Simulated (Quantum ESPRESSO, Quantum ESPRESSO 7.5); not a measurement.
## Au(100), 5 layers: parallel layout and speed

Aim: which layout of ranks, pools and threads brings Au(100), 5 layers to self-consistency fastest, and whether the result stays the same.

Method: plane-wave DFT, PBE, GBRV ultrasoft pseudopotentials, in Quantum ESPRESSO 7.5.

## Step 1: Set-up

The cell holds 5 atoms: 5 Au. Cell: a = 2.885 Å, b = 2.885 Å, c = 24.160 Å, α = 90.0°, β = 90.0°, γ = 90.0°. It derives from Au. Vacuum lies along c.

## Step 2: SCF with pw.x: 4 ranks, 4 pools, 1 thread a rank

The first run is the reference of the series.

The input, c0.in:

```
&control
  prefix = 'c0'
  outdir = './out'
  pseudo_dir = './pseudo'
  calculation = 'scf'
  tprnfor = .true.
/
&system
  ibrav = 0
  nat = 5
  ntyp = 1
  ecutwfc = 40
  ecutrho = 200
  occupations = 'smearing'
  smearing = 'mv'
  degauss = 0.02
  assume_isolated = 'esm'
  esm_bc = 'bc1'
/
&electrons
  conv_thr = 1e-07
  mixing_beta = 0.4
  electron_maxstep = 120
  mixing_mode = 'local-TF'
/
ATOMIC_SPECIES
  Au  196.9666  au_pbe_v1.uspp.F.UPF
CELL_PARAMETERS angstrom
  2.88499566724111 0.00000000000000 0.00000000000000
  0.00000000000000 2.88499566724111 0.00000000000000
  0.00000000000000 0.00000000000000 24.16000000000000
ATOMIC_POSITIONS crystal
  Au  0.000000000000 0.000000000000 -0.168874172185
  Au  0.500000000000 0.500000000000 -0.084437086093
  Au  0.000000000000 0.000000000000 0.000000000000
  Au  0.500000000000 0.500000000000 0.084437086093
  Au  0.000000000000 0.000000000000 0.168874172185
K_POINTS automatic
  8 8 1 0 0 0
```

On the command line:

```console
> OMP_NUM_THREADS=1 mpirun -n 4 pw.x -nk 4 -in c0.in > c0.out
```

Log:

```text
Program PWSCF v.7.5 starts
[citation notice left out]

     Parallel version (MPI & OpenMP), running on       4 processor cores
     Number of MPI processes:                 4
     Threads/MPI process:                     1

     MPI processes distributed on     1 nodes
[...]
Current dimensions of program PWSCF are:
     Max number of different atomic species (ntypx) = 10
     Max number of k-points (npk) =  40000
     Max angular momentum in pseudopotentials (lmaxx) =  4
     Message from routine setup:
     using ibrav=0 with symmetry is DISCOURAGED, use correct ibrav instead

     K-points division:     npool     =       4
     Subspace diagonalization in iterative solution of the eigenvalue problem:
     a serial algorithm will be used

     G-vector sticks info
     --------------------
     sticks:   dense  smooth     PW     G-vecs:    dense   smooth      PW
     Sum         481     373    121                64925    46235    8335

     Using Slab Decomposition

     bravais-lattice index     =            0
     lattice parameter (alat)  =       5.4519  a.u.
     unit-cell volume          =    1357.0125 (a.u.)^3
     number of atoms/cell      =            5
     number of atomic types    =            1
     number of electrons       =        55.00
     number of Kohn-Sham states=           34
     kinetic-energy cutoff     =      40.0000  Ry
     charge density cutoff     =     200.0000  Ry
     scf convergence threshold =      1.0E-07
     mixing beta               =       0.4000
     number of iterations used =            8  local-TF  mixing
     Exchange-correlation= SLA  PW   PBE  PBE
                           (   1   4   3   4   0   0   0)

     Effective Screening Medium Method
     =================================
     Boundary Conditions: Vacuum-Slab-Vacuum
     total charge in unit cell        =   0.0000
     grid points for fit at edges     =        4

     celldm(1)=   5.451852  celldm(2)=   0.000000  celldm(3)=   0.000000
     celldm(4)=   0.000000  celldm(5)=   0.000000  celldm(6)=   0.000000

     crystal axes: (cart. coord. in units of alat)
               a(1) = (   1.000000   0.000000   0.000000 )
               a(2) = (   0.000000   1.000000   0.000000 )
               a(3) = (   0.000000   0.000000   8.374363 )

     reciprocal axes: (cart. coord. in units 2 pi/alat)
               b(1) = (  1.000000  0.000000  0.000000 )
               b(2) = (  0.000000  1.000000  0.000000 )
               b(3) = (  0.000000  0.000000  0.119412 )

     PseudoPot. # 1 for Au read from file:
     ./pseudo/au_pbe_v1.uspp.F.UPF
     Pseudo is Ultrasoft + core correction, Zval = 11.0
     Generated by new atomic code, or converted to UPF format
     Using radial grid of  985 points,  7 beta functions with:
                l(1) =   0
                l(2) =   0
                l(3) =   1
                l(4) =   1
                l(5) =   2
                l(6) =   2
                l(7) =   3
     Q(r) pseudized with  6 coefficients,  rinner =    1.900   1.900   1.900
                                                       1.900   1.900   1.900
                                                       1.900

     atomic species   valence    mass     pseudopotential
     Au               11.00   196.96660     Au( 1.00)

     16 Sym. Ops., with inversion, found

   Cartesian axes

     site n.     atom                  positions (alat units)
         1        Au     tau(   1) = (   0.0000000   0.0000000  -1.4142136  )
         2        Au     tau(   2) = (   0.5000000   0.5000000  -0.7071068  )
         3        Au     tau(   3) = (   0.0000000   0.0000000   0.0000000  )
         4        Au     tau(   4) = (   0.5000000   0.5000000   0.7071068  )
         5        Au     tau(   5) = (   0.0000000   0.0000000   1.4142136  )

     number of k points=    15  Marzari-Vanderbilt smearing, width (Ry)=  0.0200
                       cart. coord. in units 2pi/alat
        k(    1) = (   0.0000000   0.0000000   0.0000000), wk =   0.0312500
        k(    2) = (   0.0000000   0.1250000   0.0000000), wk =   0.1250000
        k(    3) = (   0.0000000   0.2500000   0.0000000), wk =   0.1250000
        k(    4) = (   0.0000000   0.3750000   0.0000000), wk =   0.1250000
        k(    5) = (   0.0000000  -0.5000000   0.0000000), wk =   0.0625000
        k(    6) = (   0.1250000   0.1250000   0.0000000), wk =   0.1250000
        k(    7) = (   0.1250000   0.2500000   0.0000000), wk =   0.2500000
        k(    8) = (   0.1250000   0.3750000   0.0000000), wk =   0.2500000
        k(    9) = (   0.1250000  -0.5000000   0.0000000), wk =   0.1250000
        k(   10) = (   0.2500000   0.2500000   0.0000000), wk =   0.1250000
[...]
k(   15) = (  -0.5000000  -0.5000000   0.0000000), wk =   0.0312500

     Dense  grid:    64925 G-vectors     FFT dimensions: (  25,  25, 216)

     Smooth grid:    46235 G-vectors     FFT dimensions: (  24,  24, 192)

     Estimated max dynamical RAM per process >     155.27 MB

     Estimated total dynamical RAM >     573.52 MB

     Check: negative core charge=   -0.000007

     Initial potential from superposition of free atoms

     starting charge      54.9994, renormalised to      55.0000

     negative rho (up, down):  6.062E-05 0.000E+00
     Starting wfcs are   45 randomized atomic wfcs

     total cpu time spent up to now is        3.2 secs

     per-process dynamical memory:    64.5 Mb

     Self-consistent Calculation

     iteration #  1     ecut=    40.00 Ry     beta= 0.40
     Davidson diagonalization with overlap
     ethr =  1.00E-02,  avg # of iterations =  6.3

     Threshold (ethr) on eigenvalues was too large:
     Diagonalizing with lowered threshold

     Davidson diagonalization with overlap
     c_bands:  2 eigenvalues not converged
     ethr =  4.26E-04,  avg # of iterations =  7.1

     negative rho (up, down):  2.318E-03 0.000E+00

     total cpu time spent up to now is        8.4 secs

     total energy              =    -574.85881813 Ry
     estimated scf accuracy    <       0.26410161 Ry

     iteration #  2     ecut=    40.00 Ry     beta= 0.40
[...]
negative rho (up, down):  7.967E-03 0.000E+00

[...]
total energy              =    -574.82201915 Ry
     estimated scf accuracy    <       0.11059030 Ry

     iteration #  3     ecut=    40.00 Ry     beta= 0.40
[...]
c_bands:  2 eigenvalues not converged
[...]
negative rho (up, down):  7.775E-03 0.000E+00

[...]
negative rho (up, down):  2.610E-03 0.000E+00

[...]
total energy              =    -574.86989842 Ry
     estimated scf accuracy    <       0.00007492 Ry

     iteration #  9     ecut=    40.00 Ry     beta= 0.40
[...]
negative rho (up, down):  1.656E-03 0.000E+00

[...]
total energy              =    -574.87001221 Ry
     estimated scf accuracy    <       0.00011225 Ry

     iteration # 10     ecut=    40.00 Ry     beta= 0.40
[...]
negative rho (up, down):  6.461E-04 0.000E+00

[...]
total energy              =    -574.87032189 Ry
     estimated scf accuracy    <       0.00003608 Ry

     iteration # 11     ecut=    40.00 Ry     beta= 0.40
[...]
negative rho (up, down):  6.185E-04 0.000E+00

[...]
total energy              =    -574.87034271 Ry
     estimated scf accuracy    <       0.00005754 Ry

     iteration # 12     ecut=    40.00 Ry     beta= 0.40
[...]
negative rho (up, down):  3.439E-04 0.000E+00

[...]
total energy              =    -574.87046998 Ry
     estimated scf accuracy    <       0.00007386 Ry

     iteration # 13     ecut=    40.00 Ry     beta= 0.40
[...]
negative rho (up, down):  9.459E-05 0.000E+00

[...]
total energy              =    -574.87067440 Ry
     estimated scf accuracy    <       0.00001202 Ry

     iteration # 14     ecut=    40.00 Ry     beta= 0.40
[...]
negative rho (up, down):  1.061E-04 0.000E+00

[...]
total energy              =    -574.87061360 Ry
     estimated scf accuracy    <       0.00001512 Ry

     iteration # 15     ecut=    40.00 Ry     beta= 0.40
[...]
negative rho (up, down):  1.727E-04 0.000E+00

[...]
total energy              =    -574.87053968 Ry
     estimated scf accuracy    <       0.00007722 Ry

     iteration # 16     ecut=    40.00 Ry     beta= 0.40
[...]
negative rho (up, down):  9.663E-05 0.000E+00

[...]
total energy              =    -574.87060276 Ry
     estimated scf accuracy    <       0.00002004 Ry

     iteration # 17     ecut=    40.00 Ry     beta= 0.40
[...]
negative rho (up, down):  7.736E-05 0.000E+00

[...]
total energy              =    -574.87063042 Ry
     estimated scf accuracy    <       0.00005227 Ry

     iteration # 18     ecut=    40.00 Ry     beta= 0.40
[...]
negative rho (up, down):  4.996E-05 0.000E+00

[...]
total energy              =    -574.87063183 Ry
     estimated scf accuracy    <       0.00005177 Ry

     iteration # 19     ecut=    40.00 Ry     beta= 0.40
[...]
negative rho (up, down):  5.519E-05 0.000E+00

[...]
total energy              =    -574.87064883 Ry
     estimated scf accuracy    <       0.00000222 Ry

     iteration # 20     ecut=    40.00 Ry     beta= 0.40
[...]
negative rho (up, down):  7.447E-05 0.000E+00

[...]
total energy              =    -574.87061785 Ry
     estimated scf accuracy    <       0.00000586 Ry

     iteration # 21     ecut=    40.00 Ry     beta= 0.40
[...]
negative rho (up, down):  1.003E-04 0.000E+00

[...]
total energy              =    -574.87058315 Ry
     estimated scf accuracy    <       0.00000397 Ry

     iteration # 22     ecut=    40.00 Ry     beta= 0.40
[...]
negative rho (up, down):  9.284E-05 0.000E+00

[...]
total energy              =    -574.87059242 Ry
     estimated scf accuracy    <       0.00000050 Ry

     iteration # 23     ecut=    40.00 Ry     beta= 0.40
[...]
negative rho (up, down):  9.503E-05 0.000E+00

[...]
End of self-consistent calculation

          k = 0.0000 0.0000 0.0000 (  5835 PWs)   bands (ev):

   -14.5513 -13.4085 -12.1950 -11.7304 -11.7066 -11.5161 -11.2257 -10.5992
   -10.0465  -9.8187  -9.5801  -9.5801  -8.9612  -8.9612  -8.8051  -8.6086
    -8.2936  -8.1731  -8.1274  -8.1274  -7.8534  -7.5537  -7.4559  -7.3012
    -7.3012  -7.0632  -7.0049  -6.8419  -6.8419  -5.1588  -3.7982  -1.0307
    -0.4621   0.1958

          k = 0.0000 0.1250 0.0000 (  5839 PWs)   bands (ev):

   -14.2063 -13.1133 -11.9722 -11.5356 -11.4672 -11.3250 -10.9946 -10.4421
    -9.9898  -9.6662  -9.5965  -9.5130  -9.3767  -9.0412  -8.9347  -8.4784
    -8.4535  -8.3707  -8.2945  -8.2345  -7.8348  -7.7037  -7.6578  -7.5290
    -7.2438  -7.2086  -7.0462  -6.8248  -6.5387  -4.4907  -2.8920  -0.7563
    -0.1573   0.4006

          k = 0.0000 0.2500 0.0000 (  5809 PWs)   bands (ev):

   -13.2984 -12.5131 -11.7466 -11.2457 -11.1546 -10.7539 -10.2082  -9.9437
    -9.6692  -9.6258  -9.5235  -9.4058  -9.3089  -9.2714  -9.2220  -8.8430
    -8.7417  -8.6058  -8.5768  -8.1091  -7.9508  -7.8936  -7.8870  -7.5034
    -7.2351  -7.2338  -6.9801  -6.9537  -5.5059  -3.2329  -1.1464  -0.3375
     0.1859   0.6991

          k = 0.0000 0.3750 0.0000 (  5807 PWs)   bands (ev):

   -12.3473 -12.2157 -11.7413 -11.1791 -10.9105 -10.1588  -9.9909  -9.8654
    -9.7143  -9.5344  -9.5179  -9.3892  -9.3602  -8.9898  -8.9890  -8.9224
    -8.8830  -8.3585  -8.0486  -7.9417  -7.7651  -7.4734  -7.3122  -7.2157
    -7.1064  -7.0296  -7.0014  -6.4664  -4.2679  -2.9289  -1.9445  -1.8829
     0.0184   0.6132

          k = 0.0000-0.5000 0.0000 (  5790 PWs)   bands (ev):

   -12.1797 -12.1554 -11.5601 -11.2630 -10.6659  -9.9945  -9.9611  -9.9097
    -9.7632  -9.6432  -9.6241  -9.6192  -9.3193  -9.1517  -8.9316  -8.7974
    -8.4876  -8.3832  -7.9328  -7.5776  -7.5767  -7.3120  -7.1698  -7.1454
    -7.0624  -5.5727  -5.3510  -5.2686  -4.9720  -4.9679  -2.7817  -2.4437
    -0.6789   0.1386

          k = 0.1250 0.1250 0.0000 (  5834 PWs)   bands (ev):

   -13.8637 -12.8032 -11.6843 -11.3255 -11.2604 -10.9891 -10.9152 -10.4074
   -10.1134  -9.5199  -9.5018  -9.5000  -9.4351  -9.2975  -9.0263  -8.7404
    -8.5201  -8.4262  -8.2988  -8.2078  -8.1554  -7.9620  -7.5497  -7.4381
    -7.4211  -7.3639  -7.0389  -6.8654  -6.0066  -3.9735  -2.2261  -0.4851
     0.1517   0.5969

[...]
the Fermi energy is    -5.0423 ev

!    total energy              =    -574.87059068 Ry
     estimated scf accuracy    <       0.00000009 Ry
     smearing contrib. (-TS)   =      -0.00104235 Ry
     internal energy E=F+TS    =    -574.86954833 Ry

     The total energy is F=E-TS. E is the sum of the following terms:
     one-electron contribution =    8186.38310620 Ry
     hartree contribution      =   -4065.65469599 Ry
     xc contribution           =    -311.19163284 Ry
     ewald contribution        =   -4384.40632571 Ry

     convergence has been achieved in  23 iterations

     negative rho (up, down):  9.503E-05 0.000E+00

     Forces acting on atoms (cartesian axes, Ry/au):

     atom    1 type  1   force =     0.00000000    0.00000000   -0.01397756
     atom    2 type  1   force =     0.00000000    0.00000000   -0.00401793
     atom    3 type  1   force =     0.00000000    0.00000000    0.00000000
     atom    4 type  1   force =     0.00000000    0.00000000    0.00401793
     atom    5 type  1   force =     0.00000000    0.00000000    0.01397756

     Total force =     0.020568     Total SCF correction =     0.001938

[...]
=------------------------------------------------------------------------------=
   JOB DONE.
=------------------------------------------------------------------------------=
[...]
```

Elapsed: 79 s, on 4 MPI ranks of Intel Xeon Platinum 8259CL at 2.50GHz (Skylake/Cascade Lake), shared host; peak memory 0.75 GiB; 5.3 min of CPU time.

Read from the output:

- free energy: -7821.5128 eV
- Fermi energy: -5.042 eV
- vacuum line at the lower end of the cell, over the Fermi level: 5.042 eV
- vacuum line at the upper end of the cell, over the Fermi level: 5.042 eV

The potential energy, planar mean oscillates, so the rows of the table below give means over windows of 1.01 Å about each position, cut where the curve ends. Its maxima inside the range that stand out by 2 % of the span (Å: eV): -4.1: -1.00, -3.1: -1.33, -2.0: -1.45, -1.0: -1.50, 0.0: -1.40, 1.0: -1.50, 2.0: -1.45, 3.1: -1.33, 4.1: -1.00. Its minima: -4.5: -1.61, -3.6: -2.02, -2.6: -2.37, -1.6: -2.39, -0.5: -2.37, 0.5: -2.37, 1.6: -2.39, 2.6: -2.37, 3.6: -2.02, 4.5: -1.61.

Electrostatic potential energy of an electron; zero at the Fermi level. Potential energy, planar mean against z; means over each step:

z (Å), potential energy, planar mean (eV) and a bar from the least value:
```
   -11.57       5.04 ##############################
   -10.56       5.04 ##############################
    -9.55       5.04 ##############################
    -8.54       5.04 ##############################
    -7.54       5.04 ##############################
    -6.53       4.95 ##############################
    -5.52       3.61 ########################
    -4.51      -0.94 ####
    -3.50      -1.61 #
    -2.49      -1.90 
    -1.48      -1.93 
    -0.47      -1.91 
     0.54      -1.92 
     1.55      -1.93 
     2.56      -1.89 
     3.57      -1.58 ##
     4.58      -0.74 #####
     5.59       3.88 #########################
     6.60       4.97 ##############################
     7.61       5.04 ##############################
     8.62       5.04 ##############################
     9.63       5.04 ##############################
    10.64       5.04 ##############################
    11.65       5.04 ##############################
```

The program's own clock; routines nest. Time by routine:

```
     routine  wall time (s)  calls
       PWSCF          78.49      1
   electrons          74.68      1
     c_bands          52.06     24
     cegterg          44.69     96
       h_psi          34.18    657
    vloc_psi          28.19    657
        fftw          27.49  28350
    sum_band           9.31     24
     mix_rho           7.86     24
        ffts           4.11   2716
        newd           3.97     24
      calbec           3.96    769
h_psi:calbec           3.15    657
    init_run           3.12      1
```

The vacuum levels are read from the outermost 0.7 Å of the cell on either side.

The run needed 23 iterations to bring the estimated error under 1e-07 Ry; the largest force on any atom, held or free, is 0.36 eV/Å.

Inside the slab this potential holds the local part of the pseudopotentials, which can be repulsive at the nuclei; only its value in the vacuum has a meaning of its own.

[end of part 1 of 3]

[Logs are printed without paths, hosts, clocks, repeated set-up lines and the standing remarks that a program may print on its own settings, such as how far it seeks lower states.]

[Hosts, paths, dates, database ids (printed as entryN), source tags and the programs' standing remarks are cut or masked in the printed files.]

[Maps of the electrostatic potential energy from the unnamed code leave out the sawtooth potential of an applied field or a dipole correction, so their vacuum need not be flat; planar profiles and work functions include it.]
